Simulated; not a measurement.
# Branch point and pinned contact barriers of hypothetical NaLuSeO along the (101) normal

## What is wanted

A metal on a semiconductor sends decaying states into the gap. If they are dense enough, they hold the Fermi level near the energy where their character changes from valence to conduction, and this sets the contact barriers. The memo estimates that energy, the decay length there and the two barriers from one propagating state on each side of the gap, at zero parallel momentum.

NaLuSeO is a hypothetical compound: layered NaLuO₂ with Se in place of half of the O. It was relaxed but not tested for stability, and serves here as a test of the band model.

| quantity | symbol | value | unit | origin |
| --- | --- | --- | --- | --- |
| gap between the two band edges, from the levels of the ground-state run; both lie at this parallel wavevector | E_g | 1.027 | eV | computed [1] |
| energy above the conduction edge of a propagating state of the lightest conduction band | δ_c | 0.1229 | eV | computed [1] |
| its wavevector along the normal, counted from the extremum at the zone centre | k_c | 0.1050 | 1/Å | computed [1] |
| energy below the valence edge of a propagating state of the lightest valence band | δ_v | 0.1000 | eV | computed [1] |
| its wavevector along the normal, counted from the extremum at the zone centre | k_v | 0.06472 | 1/Å | computed [1] |

[1] Computed: unnamed code, LDA DFT, plane waves, PAW files; complex bands by layer matching along the plane's normal.

Constants: ħ^2/2m_0 = 3.81 eV Å².

## The model

The substitution leaves space group R3m, which has no inversion centre. At zero parallel momentum, time reversal still gives E(k) = E(−k), so near an isolated edge E is analytic in k². The valence edge here is a pair of bands that touch at the zone centre, but along a fixed direction they part in proportion to k², and the lighter one can be treated in the same way. The band therefore continues into the gap with k² → −κ². Two bands coupled across the gap join into one loop. With E counted from the valence edge, the simplest form with the right limit at both ends is

1/κ² = (ħ²/2m₀) [x/E + y/(E_g − E)], x = m₀/m_v, y = m₀/m_c

This is an interpolation: it assumes that no further band bends the loop appreciably. Outside the gap κ² = −k², and the two propagating states give two linear equations:

A_c = 1/[(ħ²/2m₀) k_c²] = y/δ_c − x/(E_g + δ_c)

A_v = 1/[(ħ²/2m₀) k_v²] = x/δ_v − y/(E_g + δ_v)

The branch point is the maximum of κ. Setting dκ/dE = 0 gives x/E² = y/(E_g − E)², hence

E_B = E_g √x/(√x + √y)

κ_max = √[E_g/(ħ²/2m₀)]/(√x + √y)

## Working

The left sides are

A_c = 1/(3.81 eV Å² × (0.1050 Å⁻¹)²) = 23.81 eV⁻¹

A_v = 1/(3.81 eV Å² × (0.06472 Å⁻¹)²) = 62.66 eV⁻¹

With E_g + δ_c = 1.150 eV and E_g + δ_v = 1.127 eV, the determinant of the pair is

D = 1/(δ_c δ_v) − 1/[(E_g + δ_c)(E_g + δ_v)]

D = 1/(0.1229 × 0.1000) − 1/(1.150 × 1.127) = 80.60 eV⁻²

The inverse masses follow:

x = [A_v/δ_c + A_c/(E_g + δ_v)]/D = (62.66/0.1229 + 23.81/1.127)/80.60 = 6.588

y = [A_c/δ_v + A_v/(E_g + δ_c)]/D = (23.81/0.1000 + 62.66/1.150)/80.60 = 3.630

The conduction band is the heavier: m_c = m₀/y is about 0.28 m₀, and m_v = m₀/x about 0.15 m₀. Its κ rises faster from its edge, so the maximum lies above midgap:

E_B = 1.027 eV × √6.588/(√6.588 + √3.630) = 0.589 eV

κ_max = √(1.027/3.81) Å⁻¹/(√6.588 + √3.630) = 0.1161 Å⁻¹

Charge falls as the square of the amplitude, so its decay length is

λ = 1/(2κ_max) = 1/(2 × 0.1161 Å⁻¹) = 4.31 Å

For a Fermi level pinned at E_B, the barrier for holes is E_B itself, and that for electrons is

Φ_Bn = E_g − E_B = 1.027 eV − 0.589 eV = 0.438 eV

## Check against the computed branch

The reference is the evanescent branch computed with the same functional by layer matching.

The computed evanescent branch about its maximum (computed: unnamed code, LDA DFT, plane waves, PAW files; complex bands by layer matching along the plane's normal):

| E above the valence edge (eV) | κ (1/Å) |
| --- | --- |
| 0.55000 | 0.11679 |
| 0.60000 | 0.11739 |
| 0.65000 | 0.11684 |

Its maximum is taken from the parabola through the three points, numbered upwards in energy with spacing h = 0.05 eV:

E = E₂ + (h/2)(κ₁ − κ₃)/(κ₁ − 2κ₂ + κ₃) = 0.601 eV

κ = κ₂ − (κ₁ − κ₃)²/[8(κ₁ − 2κ₂ + κ₃)] = 0.1174 Å⁻¹

| quantity | estimate | reference | unit | estimate less reference |
| --- | --- | --- | --- | --- |
| branch point above the valence edge; reference: vertex of the parabola through the three tabulated points | 0.589 | 0.601 (a) | eV | −0.012 |
| largest decay constant; reference: height of that vertex | 0.1161 | 0.1174 (a) | 1/Å | −0.0013 (−1.1 %) |

(a) Full calculation, as in [1].

The estimated position is 0.012 eV low. It depends on the masses only through their ratio. From E_B/(E_g − E_B) = √(x/y),

dE_B = ½ [E_B(E_g − E_B)/E_g] d ln(x/y) ≈ 0.13 eV × d ln(x/y)

An error of ten per cent in the ratio therefore moves the branch point by about 0.01 eV. The band edges come from the ground-state run and the other energies from the complex-band run, but an offset between the two scales is not the cause of the difference: in the full calculation the evanescent branch meets both band edges to within about half a meV.

The height is 1.1 % low. The full calculation shows where both differences arise: the computed branch follows the two-mass loop near the valence edge but lies above it in the upper part of the gap. The conduction band is a few per cent heavier at its edge than the propagating state above it suggests, which accounts for part of the differences; inside the gap the branch departs a little further from the two-mass form, in the same direction. A heavier conduction band moves the maximum up in energy and makes it higher, as both differences require. The test is also somewhat favourable, because crystals were kept only if their real and evanescent branches joined smoothly at the edge.

## Answer and its doubt

Within LDA, the two-state estimate puts the branch point 0.589 eV above the valence edge, where the charge of the gap states decays over 4.31 Å. The pinned barriers are 0.438 eV for electrons and 0.589 eV for holes. These are not yet design values, for four reasons.

- **The gap.** LDA gaps are too small, often by a third to a half, and the comparison cannot show this because both sides share the functional. At a fixed ratio x/y both barriers scale with the gap, which would put them at roughly 0.7–0.9 eV for electrons and 0.9–1.2 eV for holes. At fixed masses λ falls as 1/√E_g.
- **Spin–orbit coupling.** It is left out. It would split the valence edge and alter the light-hole branch; with Se present, a shift of the edge of order 0.1 eV is plausible.
- **The interface.** One loop in one direction gives the contribution of the slowest states. The charge-neutrality level averages over all parallel wavevectors. The crystal is also polar, with a component of its axis along this normal, so opposite faces may have different barriers.
- **The pinning.** Pinning at the branch point is the limit of dense, far-reaching gap states. In an ionic crystal whose true gap is probably well above the LDA value, it is likely to be incomplete, and the barriers would then still depend on the metal.

To do better, the first step is a test of stability. After that come a quasiparticle or hybrid-functional gap with spin–orbit coupling, and an explicit interface calculation for both faces. If the compound can be made, barriers measured with several metals of different work function would show how strong the pinning is.

## What the agreement says about NaLuSeO

Along this normal, the two band edges behave as one coupled pair through the whole gap. They are not an isolated pair, however. Mutual repulsion alone would add the same amount to x and y, while the free-electron term adds 1 to y and takes 1 from x, so the conduction band would be the lighter. Here it is the heavier, which means that other bands, on balance those higher in energy, contribute to the masses. Lu 5d states are natural candidates, though this is conjecture. The close fit suggests that their influence changes little across the gap, so that the two propagating states already carry most of it.

Measured cost of this study's runs, whether or not they are used above (LDA, NaLuSeO, 4 atoms, k-mesh 8×8×8, cutoff 420 eV), all on 2 threads of AMD EPYC 7R43 (Zen 3), shared host:

| run | wall time |
| --- | --- |
| cell relaxation | 1.9 min |
| SCF and bands | 25 s |
| SCF and transmission | 76 s |
